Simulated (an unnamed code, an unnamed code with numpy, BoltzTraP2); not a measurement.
## NaLiCl2 (invented, CuAu-ordered zincblende type): electron mobility, acoustic against temperature, fitted and tested on a withheld row

System: NaLiCl2 (invented, CuAu-ordered zincblende type), 1 Li, 1 Na and 2 Cl in the cell, space group P-4m2. Cell as run: a = 4.124, b = 4.124, c = 5.974 Å, angles 90.0, 90.0, 90.0°, 4 atoms. From the study “NaLiCl2 (invented, CuAu-ordered zincblende type): polar coupling, polarons and model mobilities”.

Method: DFT PBE, scalar-relativistic, plane waves, PAW (unnamed code). Settings shared by all rows: cutoff 420 eV. The relaxation-time mobilities include in-scattering, computed again from the inputs after a first pass without it. The continuum model cannot tell whether a carrier traps itself on a few atoms, as holes do in many halides and oxides. Two models stand side by side: the polaron model dresses the carrier and counts polar modes alone, while the relaxation-time model keeps the bare mass and adds acoustic and impurity scattering, so their mobilities need not agree. Hellwarth's formula also reads low where kT is well under the phonon energy, by about 3kT/2ħω. These are closed-form models on parabolic, isotropic bands, good for trends.

Models at n = N_ionised = 1e16 cm^-3; no intervalley or optical deformation scattering.

The table, with one value held back:

```
temperature (K)  electron mobility, acoustic (cm²/Vs)
            100                                168000
            150                                 91600
            200                                 59500
            300                                 32400
            400                                     ?
            500                                 15100
            700                                  9090
```

Fit the rows given and predict the electron mobility, acoustic at temperature = 400 K.

**Law.** Phonon-limited mobilities often follow a power of the temperature over a limited range, a straight line of ln μ against ln T. Only rows from 200 K up are used. In symbols, ln μ = c0 + c1 ln T, with electron mobility, acoustic in cm²/Vs.

**Fit.** Least squares on 4 rows: the means are 5.94195 for ln T and 10.0292 for ln μ; the sums about the means are Sxx = 0.916402 and Sxy = -1.37358. So c1 = Sxy/Sxx = -1.4989 and c0 = 10.0292 − c1 × 5.94195 = 18.936.

```
temperature (K)    ln T     ln μ  computed      fit  computed − fit
            200  5.2983  10.9937     59500  59538.5           -38.5
            300  5.7038  10.3859     32400  32421.4           -21.4
            500  6.2146   9.6225     15100  15077.2            22.8
            700  6.5511   9.1149      9090   9104.8           -14.8
```

The exponent is c1 = -1.5, so μ goes as T^-1.5 over this range. This recovers the T^(−3/2) law that the deformation-potential formula has built in.

**Prediction.** At temperature = 400 K, ln T = 5.9915, the fit gives ln μ = 9.9553, so the law predicts 21064.4 cm²/Vs. The computed value is 21000 cm²/Vs, 64.4 below the prediction (0.3 % of it). The row lies between fitted rows, so this is an interpolation.

Measured cost of this study's runs, whether or not they are used above (PBE, NaLiCl2, 4 atoms), all on 2 threads of Arm Neoverse V2, shared host:

| program | run | k-mesh | cutoff | dense mesh | runs | wall time |
| --- | --- | --- | --- | --- | --- | --- |
| unnamed code | SCF | 4×4×4 | 420 eV | – | 1 | 1.2 s |
| unnamed code | cell relaxation | 6×6×4 | 420 eV | – | 3 | 8.8 to 14 s each |
| unnamed code | SCF, dense-mesh levels and bands, from a saved state | 6×6×4 | 420 eV | 14×14×10 | 1 | 19 s |
| unnamed code | SCF and states at listed k-points, from a saved state | 6×6×4 | 420 eV | – | 1 | 9 s |
| BoltzTraP2 | BoltzTraP2 interpolation and integration | – | – | 14×14×10 | 1 | 3.6 s |
| unnamed code | relaxation of atoms and states at listed k-points | 4×4×4 | 420 eV | – | 6 | 3.3 to 6.6 s each |
| unnamed code | DFPT phonons | 6×6×4 | 420 eV | – | 1 | 58 s |

[Launcher and loader lines and one remark on files are left out of these logs.]

[Logs are printed without paths, hosts, clocks, repeated set-up lines and the standing remarks that a program may print on its own settings, such as how far it seeks lower states.]

[Hosts, paths, dates, database ids (printed as entryN), source tags and the programs' standing remarks are cut or masked in the printed files.]
